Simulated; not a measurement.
# Mo2C(OH)2 MXene monolayer in a perpendicular field

What dipole does a perpendicular field induce in the Mo2C(OH)2 MXene monolayer? A positive field points along +c.

Method: plane-wave DFT, PBE-D4, built-in PAW, in the first sound run; inputs show where later runs differ.

### Step 1. Starting point

The cell holds 7 atoms: 2 H, 2 O, 2 Mo and 1 C. Its edges and angles: a = 3.025 Å, b = 3.025 Å, c = 43.979 Å, α = 90.0°, β = 90.0°, γ = 120.0°. Vacuum lies along c.

### Step 2. Relaxing the slab

The starting cell is a guess, so the in-plane lattice and the atoms are relaxed first, with the slab cut off from its images along the normal.

Input file input.yaml:

```yaml
crystal:
  lattice:
    - [3.024736, 0.0, 0.0]
    - [-1.512368, 2.6194982157, 0.0]
    - [0.0, 0.0, 43.9790393164]
  atoms:
    - { symbol: H, position: [0.3333333333, 0.6666666667, 0.4263394629] }
    - { symbol: O, position: [0.3333333333, 0.6666666667, 0.4486228055] }
    - { symbol: Mo, position: [0.6666666667, 0.3333333333, 0.4728625214] }
    - { symbol: C, position: [0.0, 0.0, 0.5] }
    - { symbol: Mo, position: [0.3333333333, 0.6666666667, 0.5271374786] }
    - { symbol: O, position: [0.6666666667, 0.3333333333, 0.5513771945] }
    - { symbol: H, position: [0.6666666667, 0.3333333333, 0.5736605371] }
  periodic: [true, true, false]
kpoints:
  mp_grid: { grid: [12, 12, 1] }
hamiltonian:
  xc: pbe
  dispersion: d4
scf:
  occupations: { method: fermi_dirac, width: 0.05 }
  convergence: { dr2_threshold: 1.0e-09 }
relax:
  f_tol: 0.004
  max_steps: 90
  cell: {}
output:
  write_potential: true
  write_density: true
  volumetric_format: npy
```

Started as:

```
$ dft run input.yaml --threads 4 --pin off --max-ram 6144MiB --backend cpu --events-out ev --progress --plain --runs-dir out
```

Numbers of over 12 decimals in the logs are rounded to 6 here.

The log of the run:

```text
Warning: relax.cell: scf.convergence.dr2_threshold = 1e-9 eV is looser than the 2.57771121063e-10 eV advised for a relaxation that steers and ends on the stress (1e-10 eV for each atom of the cell: 7, times the square of relax.cell.stress_2d_tol = 0.05 N/m over 16.5 Å (the atoms' height at the walk's start and 5 Å past either face), 3.034e-2 GPa, over a crystal's default 0.05). What an SCF threshold leaves in a stress goes as its square root, and in the free energy as the threshold itself, and one threshold admits the most on a small cell: [figures from the program's tests cut] Set scf.convergence.dr2_threshold to 2.57771121063e-10 eV or tighter. [rest of the remark cut]
Engine: dft, x86_64-unknown-linux-gnu
Pseudopotentials: kind: paw
Pseudopotential: H, paw, valence charge 1, recommended cutoff 420 eV (normal), H.paw
Pseudopotential: O, paw, valence charge 6, recommended cutoff 420 eV (normal), O.paw
Pseudopotential: Mo, paw, valence charge 14, recommended cutoff 420 eV (normal), Mo.paw
Pseudopotential: C, paw, valence charge 4, recommended cutoff 420 eV (normal), C.paw
Functional definition: PBE
  parameter kappa = 0.804
  parameter beta = 0.066725
  exchange = pbe_x(kappa = kappa, mu = beta*pi^2/3)
  correlation = pbe_c(beta = beta)
Crystal: 7 atoms, lattice volume = 348.459 Å³
Basis set: ecut = 420 eV, 6687 PW (Γ), exchange–correlation on 48×48×600 points (8 copies of the dense FFT grid, shifted against one another)
Bands: 30, of which v1, the nominal top of the filled ones, is band 23 counted from 1 (22 counted from 0)
Symmetry: 12 space group operations
Space group: P-3m1 (ITA 164), of the structure as read, at distance tolerance 7.0e-5 Å
k-points: 19 of 144
Non-local potential: H, projectors of the file, l = 0: 2, l = 1: 1
Non-local potential: O, projectors of the file, l = 0: 2, l = 1: 2, l = 2: 1
Non-local potential: Mo, projectors of the file, l = 0: 3, l = 1: 2, l = 2: 2, l = 3: 1
Non-local potential: C, projectors of the file, l = 0: 2, l = 1: 2, l = 2: 1
PAW form: soft (Blöchl's): semilocal exchange-correlation on the pseudo side does not see the compensation charge
PAW one-centre angular grid: H, 110 points (default); XC on 64 Gauss nodes
PAW one-centre angular grid: O, 110 points (default); XC on 64 Gauss nodes
PAW one-centre angular grid: Mo, 590 points (default); XC on 64 Gauss nodes
PAW one-centre angular grid: C, 110 points (default); XC on 64 Gauss nodes
Initial density: superposition of atomic densities (neutral atoms: chi_scale 0, normalization atom), corrected by the library's trained network
Initial wavefunctions: pseudopotential atomic-orbital guess
Functional: x = pbe(κ = 0.804, μ = 0.219515), c = pbe(β = 0.066725)
SCF iter   1: F=—  HF=-11328.306442 eV  |F-HF|=—  |Δ(HF+E_count)|=         —  Δρ=4.97e-3  dr2=7.03e-1  ethr=1.77e-3  ⟨swp⟩=13.3  Hψ=4272  notcnv=0
preconditioner: auto → LDOS  [metal: Δε(μ)=0.032 eV  Ē_g=10.758 eV  σ=0.050 eV  W_gap=0.16  n_scr=26 (ndim 8)  ℏωp=10.9 eV  f_vac=0.791  D(μ)=6.52/eV (n_scr^D=24)  β→1.0]
SCF iter   2: F=—  HF=-11328.264198 eV  |F-HF|=—  |Δ(HF+E_count)|=   4.22e-2  Δρ=2.17e-3  dr2=1.92e-1  ethr=1.53e-3  ⟨swp⟩=2.8  Hψ=859  notcnv=0  defer=2
SCF iter   3: F=—  HF=-11328.251250 eV  |F-HF|=—  |Δ(HF+E_count)|=   1.29e-2  Δρ=1.70e-3  dr2=3.15e-2  ethr=4.16e-4  ⟨swp⟩=3.7  Hψ=831  notcnv=0  defer=2
SCF iter   4: F=—  HF=-11328.249035 eV  |F-HF|=—  |Δ(HF+E_count)|=   2.22e-3  Δρ=4.42e-4  dr2=1.13e-3  ethr=6.84e-5  ⟨swp⟩=3.4  Hψ=1007  notcnv=0  defer=2
SCF iter   5: F=—  HF=-11328.249190 eV  |F-HF|=—  |Δ(HF+E_count)|=   1.55e-4  Δρ=1.06e-4  dr2=5.72e-5  ethr=2.46e-6  ⟨swp⟩=3.3  Hψ=1278  notcnv=0  defer=2
SCF iter   6: F=—  HF=-11328.249294 eV  |F-HF|=—  |Δ(HF+E_count)|=   1.04e-4  Δρ=5.62e-5  dr2=1.87e-5  ethr=1.24e-7  ⟨swp⟩=3.6  Hψ=1277  notcnv=0  defer=2
SCF iter   7: F=—  HF=-11328.249300 eV  |F-HF|=—  |Δ(HF+E_count)|=   6.07e-6  Δρ=3.56e-5  dr2=4.71e-6  ethr=4.06e-8  ⟨swp⟩=3.1  Hψ=1102  notcnv=0  defer=2
SCF iter   8: F=—  HF=-11328.249296 eV  |F-HF|=—  |Δ(HF+E_count)|=   4.29e-6  Δρ=1.40e-5  dr2=2.30e-6  ethr=1.02e-8  ⟨swp⟩=2.9  Hψ=1004  notcnv=0  defer=2
SCF iter   9: F=—  HF=-11328.249275 eV  |F-HF|=—  |Δ(HF+E_count)|=   2.09e-5  Δρ=4.28e-6  dr2=1.13e-7  ethr=5.00e-9  ⟨swp⟩=3.1  Hψ=911  notcnv=0  defer=2
SCF iter  10: F=—  HF=-11328.249275 eV  |F-HF|=—  |Δ(HF+E_count)|=   5.04e-8  Δρ=1.39e-6  dr2=8.43e-9  ethr=2.45e-10  ⟨swp⟩=3.7  Hψ=1286  notcnv=0  defer=2
SCF iter  11: F=-11328.249275 eV  HF=-11328.249275 eV  |F-HF|=1.57e-9  |Δ(HF+E_count)|=   2.68e-8  Δρ=4.54e-7  dr2=4.83e-10  ethr=2.17e-12  ⟨swp⟩=11.3  Hψ=5537  notcnv=0
SCF 1 converged in 11 iterations: F = -11328.249275 eV  dr2 = 4.83e-10
  greatest PAW one-centre occupation: 0.998 electrons in one spin orbital (limit 2), on the Mo atom at site 4 (counted from 0), in its partial waves of l = 0
relax step   1: F+E_penalty+E_count = -11328.24927471 eV  Δ(F+E_penalty+E_count) = +0.000e0 eV  max|allowed force component| = 3.973e0 eV/Å  Δτ_max = 0.0000 Å  P = +18.303 N/m  Ω = 348.459 Å³  fix = [c, alpha, beta]  reactions: c +0.000 N/m  (11 SCF iters, accepted)
Crystal: 7 atoms, lattice volume = 353.838 Å³
Basis set: ecut = 420 eV, 6855 PW (Γ), exchange–correlation on 48×48×600 points (8 copies of the dense FFT grid, shifted against one another)
Initial density: handed on by an earlier stage of this run
Initial wavefunctions: those handed on with the density
SCF iter   1: F=—  HF=-11329.653115 eV  |F-HF|=—  |Δ(HF+E_count)|=         —  Δρ=2.05e-2  dr2=1.70e0  ethr=3.10e-3  ⟨swp⟩=14.5  Hψ=3401  notcnv=0
preconditioner: auto → LDOS  [metal: Δε(μ)=0.062 eV  Ē_g=8.188 eV  σ=0.050 eV  W_gap=0.30  n_scr=26 (ndim 8)  ℏωp=10.1 eV  f_vac=0.774  D(μ)=5.61/eV (n_scr^D=22)  β→1.0]
SCF iter   2: F=—  HF=-11329.472566 eV  |F-HF|=—  |Δ(HF+E_count)|=   1.81e-1  Δρ=5.93e-3  dr2=1.66e-1  ethr=3.10e-3  ⟨swp⟩=3.5  Hψ=1304  notcnv=0  defer=4
SCF iter   3: F=—  HF=-11329.444914 eV  |F-HF|=—  |Δ(HF+E_count)|=   2.77e-2  Δρ=1.64e-3  dr2=1.36e-2  ethr=3.60e-4  ⟨swp⟩=2.9  Hψ=1160  notcnv=0  defer=4
SCF iter   4: F=—  HF=-11329.442575 eV  |F-HF|=—  |Δ(HF+E_count)|=   2.34e-3  Δρ=7.82e-4  dr2=4.71e-3  ethr=2.96e-5  ⟨swp⟩=3.2  Hψ=1331  notcnv=0  defer=4
SCF iter   5: F=—  HF=-11329.442230 eV  |F-HF|=—  |Δ(HF+E_count)|=   3.45e-4  Δρ=2.92e-4  dr2=4.87e-4  ethr=1.02e-5  ⟨swp⟩=3.2  Hψ=1089  notcnv=0  defer=4
SCF iter   6: F=—  HF=-11329.442196 eV  |F-HF|=—  |Δ(HF+E_count)|=   3.42e-5  Δρ=6.24e-5  dr2=6.83e-5  ethr=1.06e-6  ⟨swp⟩=3.5  Hψ=1244  notcnv=0  defer=4
[...]
[... from here on, the SCF cycles and remarks between the steps are left out ...]
relax step   4: F+E_penalty+E_count = -11329.73535068 eV  Δ(F+E_penalty+E_count) = -2.848e-2 eV  max|allowed force component| = 7.196e-1 eV/Å  Δτ_max = 0.1861 Å  P = +0.696 N/m  Ω = 325.160 Å³  energy of the carried Pulay correction = +1.648e-2 eV  fix = [c, alpha, beta]  reactions: c +0.000 N/m  (10 SCF iters, accepted)
relax step   5: F+E_penalty+E_count = -11329.76959222 eV  Δ(F+E_penalty+E_count) = -3.424e-2 eV  max|allowed force component| = 1.795e-1 eV/Å  Δτ_max = 0.0885 Å  P = -1.029 N/m  Ω = 333.666 Å³  energy of the carried Pulay correction = +1.033e-2 eV  fix = [c, alpha, beta]  reactions: c -0.000 N/m  (11 SCF iters, accepted)
relax step   6: F+E_penalty+E_count = -11329.78250228 eV  Δ(F+E_penalty+E_count) = -1.291e-2 eV  max|allowed force component| = 1.829e-1 eV/Å  Δτ_max = 0.0310 Å  P = -0.411 N/m  Ω = 328.452 Å³  energy of the carried Pulay correction = +1.408e-2 eV  fix = [c, alpha, beta]  reactions: c -0.000 N/m  (10 SCF iters, accepted)
relax step   7: F+E_penalty+E_count = -11329.78310270 eV  Δ(F+E_penalty+E_count) = -6.004e-4 eV  max|allowed force component| = 2.715e-1 eV/Å  Δτ_max = 0.0063 Å  P = +0.369 N/m  Ω = 326.628 Å³  energy of the carried Pulay correction = +1.540e-2 eV  fix = [c, alpha, beta]  (8 SCF iters, rejected (line search))
relax step   8: F+E_penalty+E_count = -11329.78428106 eV  Δ(F+E_penalty+E_count) = -1.779e-3 eV  max|allowed force component| = 7.930e-3 eV/Å  Δτ_max = 0.0032 Å  P = -0.081 N/m  Ω = 327.563 Å³  energy of the carried Pulay correction = +1.472e-2 eV  fix = [c, alpha, beta]  reactions: c -0.000 N/m  (8 SCF iters, accepted)
relax step   9: F+E_penalty+E_count = -11329.78445515 eV  Δ(F+E_penalty+E_count) = -1.741e-4 eV  max|allowed force component| = 1.040e-3 eV/Å  Δτ_max = 0.0007 Å  P = +0.004 N/m  Ω = 327.342 Å³  energy of the carried Pulay correction = +1.488e-2 eV  fix = [c, alpha, beta]  reactions: c +0.000 N/m  (6 SCF iters, accepted)
relax step  10: F+E_penalty+E_count = -11329.77344489 eV  Δ(F+E_penalty+E_count) = +1.101e-2 eV  max|allowed force component| = 2.149e-3 eV/Å  Δτ_max = 0.0000 Å  P = -0.259 N/m  Ω = 327.342 Å³  fix = [c, alpha, beta]  reactions: c -0.000 N/m  stress off target by 2.59e-1 N/m on what of the cell is left free  SCF on the basis re-selected at this cell (its energy is not comparable with the rows above)  (6 SCF iters)
relax step  11: F+E_penalty+E_count = -11329.77414574 eV  Δ(F+E_penalty+E_count) = -7.009e-4 eV  max|allowed force component| = 8.162e-4 eV/Å  Δτ_max = 0.0030 Å  P = -0.010 N/m  Ω = 326.600 Å³  energy of the carried Pulay correction = +5.521e-4 eV  fix = [c, alpha, beta]  reactions: c -0.000 N/m  (7 SCF iters, accepted)
iter 1 solved again at ethr=6.71e-8 eV; its pass at ethr=3.10e-3 eV (dr2=3.09e-5 eV) is discarded
SCF iter   1: F=—  HF=-11329.773725 eV  |F-HF|=—  |Δ(HF+E_count)|=         —  Δρ=8.07e-6  dr2=3.02e-8  ethr=6.71e-8  ⟨swp⟩=7.0  Hψ=7195  notcnv=0
preconditioner: auto → LDOS  [metal: Δε(μ)=0.035 eV  Ē_g=9.997 eV  σ=0.050 eV  W_gap=0.17  n_scr=26 (ndim 8)  ℏωp=11.3 eV  f_vac=0.781  D(μ)=3.55/eV (n_scr^D=18)  β→1.0]
SCF iter   2: F=—  HF=-11329.773635 eV  |F-HF|=—  |Δ(HF+E_count)|=   8.95e-5  Δρ=2.12e-6  dr2=9.66e-9  ethr=6.55e-11  ⟨swp⟩=4.8  Hψ=1903  notcnv=0
SCF iter   3: F=-11329.773635 eV  HF=-11329.773635 eV  |F-HF|=1.73e-9  |Δ(HF+E_count)|=  1.82e-11  Δρ=5.67e-7  dr2=9.71e-10  ethr=2.17e-12  ⟨swp⟩=17.7  Hψ=6094  notcnv=0
SCF 12 converged in 3 iterations: F = -11329.773635 eV  dr2 = 9.71e-10
relax step  12: F+E_penalty+E_count = -11329.77363541 eV  Δ(F+E_penalty+E_count) = +5.103e-4 eV  max|allowed force component| = 6.177e-4 eV/Å  Δτ_max = 0.0000 Å  P = -0.019 N/m  Ω = 326.600 Å³  fix = [c, alpha, beta]  reactions: c -0.000 N/m  stress off target by 1.89e-2 N/m on what of the cell is left free  SCF on the basis re-selected at this cell (its energy is not comparable with the rows above)  (3 SCF iters)
basis re-selected at this cell: Δ(F+E_penalty+E_count) = +5.103e-4 eV, ΔP = -0.009 N/m vs the last step (what re-selecting the basis moved, of the pressure what is left beyond the Pulay correction that the steps carried, after the strain that the cell walked since its last selection, with what the two solves' SCF thresholds leave and, on support functions, any second-order correction that the steps lacked; it is no m [...]
WARN: The output density's exchange-correlation potential varies sharply where the density is thin. Do not read a vacuum level from v_tot or v_xc, or from such a field of the output density. On a cell that repeats whose density bears no net charge and no dipole along the vacuum's axis use v_es (v_loc + v_h of the components); under efield.dipole_correction with no amplitude use v_es + v_field, which holds any externa [...]
SCF converged after 3 iterations
Free energy (F): -11329.773635 eV
Harris-Foulkes:  -11329.773635 eV  (|F-HF|=1.73e-9)
Internal energy: -11329.745077 eV  (E = F + TS)
E sigma→0 (E₀):  -11329.759356 eV
Entropy (-TS):   -0.028559 eV (-4.080 meV/atom)
Fermi energy:    -2.155499 eV
--- Per-component energies (eV) ---
  E_band       = -1022.877653
  E_kinetic    = 1353.927541
  E_local      = -228592.428029  (includes V_loc(G=0)·N_el)
  E_nonlocal   = 412.975932
  E_hartree    = 113449.437876
  E_xc         = -580.158505
  E_vxc        = -728.682099  (∫ρ·V_xc dr)
  E_paw        = -6819.453896  (= ΣΔE_a)
  E_vpaw       = -367.557830  (= ΣTr[D̂ρ^β])
  E_aug_tail   = 0.002638  (compensation charges beyond the density's cutoff)
  E_ewald      = 109447.488576
  E_disp       = -1.537210  (pairwise vdW)
  E_smearing   = -0.028559  (= −TS)
  E_closure    = -0.000000  (closes the sum)
  Σ components = -11329.773635   (vs F -11329.773635, Δ=0.00e0)
--- Forces (eV/Å), atoms counted from 1 ---
  atom   1  H      0.00000000     0.00000000    -0.00038480
  atom   2  O      0.00000000     0.00000000    -0.00061769
  atom   3  Mo     0.00000000     0.00000000     0.00049651
  atom   4  C      0.00000000     0.00000000     0.00000000
  atom   5  Mo    -0.00000000    -0.00000000    -0.00049651
  atom   6  O      0.00000000    -0.00000000     0.00061769
  atom   7  H     -0.00000000    -0.00000000     0.00038480
  max |Σ_I F_I| component: 9.25e-18 eV/Å
--- 2D stress c σ (N/m, compression-positive) ---
       -0.018861       0.000000      -0.000000
        0.000000      -0.018861       0.000000
       -0.000000       0.000000      -0.000000
  P = ½ c Tr σ = -0.0189 N/m
--- Band table (eV; the first three rows and the last of 19) ---
  k-point 0: bands = [... 19 lower, -5.3512, -5.3512, -3.7712, -3.7712, -2.0893, -2.0817, -2.0518, -2.0518, ... 3 higher]
  k-point 1: bands = [... 19 lower, -5.5147, -5.1615, -3.9286, -3.5939, -2.3255, -2.1225, -1.9850, -1.8606, ... 3 higher]
  k-point 2: bands = [... 19 lower, -5.7934, -5.1435, -4.0425, -3.1311, -2.5475, -2.1824, -1.7914, -1.3610, ... 3 higher]
  k-point 18: bands = [... 19 lower, -7.5973, -3.1560, -2.4163, -2.4163, -1.7953, -1.3137, -1.3137, 1.1217, ... 3 higher]
  the weakly bound empty levels are not read free of the cell's end (no_gap_told)
--- Relaxed structure (10 steps of the walk, 9 accepted, 2 SCFs on fresh bases) ---
  F+E_penalty+E_count = -11329.77363541 eV   max|allowed force component| = 6.177e-4 eV/Å   (the final SCF, on the basis selected at the relaxed cell)
  cell:  # Å, volume = 326.6002 Å³
    - [2.928330, 0.0, 0]
    - [-1.464165, 2.536008, 0]
    - [0, 0, 43.9790393164]
  atoms:
    - { symbol: H, position: [0.333333, 0.666667, 0.415539] }
    - { symbol: O, position: [0.333333, 0.666667, 0.437807] }
    - { symbol: Mo, position: [0.666667, 0.333333, 0.470689] }
    - { symbol: C, position: [0, 0, 0.5] }
    - { symbol: Mo, position: [0.333333, 0.666667, 0.529311] }
    - { symbol: O, position: [0.666667, 0.333333, 0.562193] }
    - { symbol: H, position: [0.666667, 0.333333, 0.584461] }
```

It took 32 s on 4 threads of Intel Xeon Platinum 8488C (Sapphire Rapids), shared host; peak memory 0.83 GiB; 2 min of CPU time.

Relaxation path:

```tsv
step	energy less that of the first step (eV)	largest force component (eV/Å)	volume (Å³)
1	0.0000	3.9734	348.46
2	-1.1929	1.4195	353.84
3	-1.4576	0.5468	343.27
4	-1.4861	0.7196	325.16
5	-1.5203	0.1795	333.67
6	-1.5332	0.1829	328.45
7	-1.5338	0.2715	326.63
8	-1.5350	0.0079	327.56
9	-1.5352	0.0010	327.34
10*	-1.5242	0.0021	327.34
11	-1.5249	0.0008	326.60
12*	-1.5244	0.0006	326.60
```

Relaxation steps marked * repeat the geometry before them on a plane-wave basis chosen anew for their cell, so energy and pressure can jump there. Relaxation step 7 was tried and not accepted.

The run keeps the 12 symmetry operations that it works with, so distortions that break them were not tested.

```tsv
cell as run	before	after	change
a (Å)	3.025	2.928	-3.2 %
b (Å)	3.025	2.928	-3.2 %
```

The atoms that moved most (Å, along periodic axes as changes of fractional coordinates times the final cell, across vacuum about the mean position):

```tsv
atom	dx	dy	dz	length
O2	0.000	0.000	-0.476	0.476
O6	0.000	0.000	0.476	0.476
H1	0.000	0.000	-0.475	0.475
H7	0.000	0.000	0.475	0.475
Mo5	0.000	0.000	0.096	0.096
Mo3	0.000	0.000	-0.096	0.096
```

This step gave:

- energy at zero smearing: -11329.7594 eV

The lattice constant a goes from 3.025 to 2.928 Å.

(Continued in part 2 of 4.)

[Logs are printed without paths, hosts, clocks, repeated set-up lines and the standing remarks that a program may print on its own settings, such as how far it seeks lower states.]

[Hosts, paths, dates, database ids (printed as entryN), source tags and the programs' standing remarks are cut or masked in the printed files.]

[Maps of the electrostatic potential energy from the program leave out the sawtooth potential of an applied field or a dipole correction, so their vacuum need not be flat; planar profiles and work functions include it.]
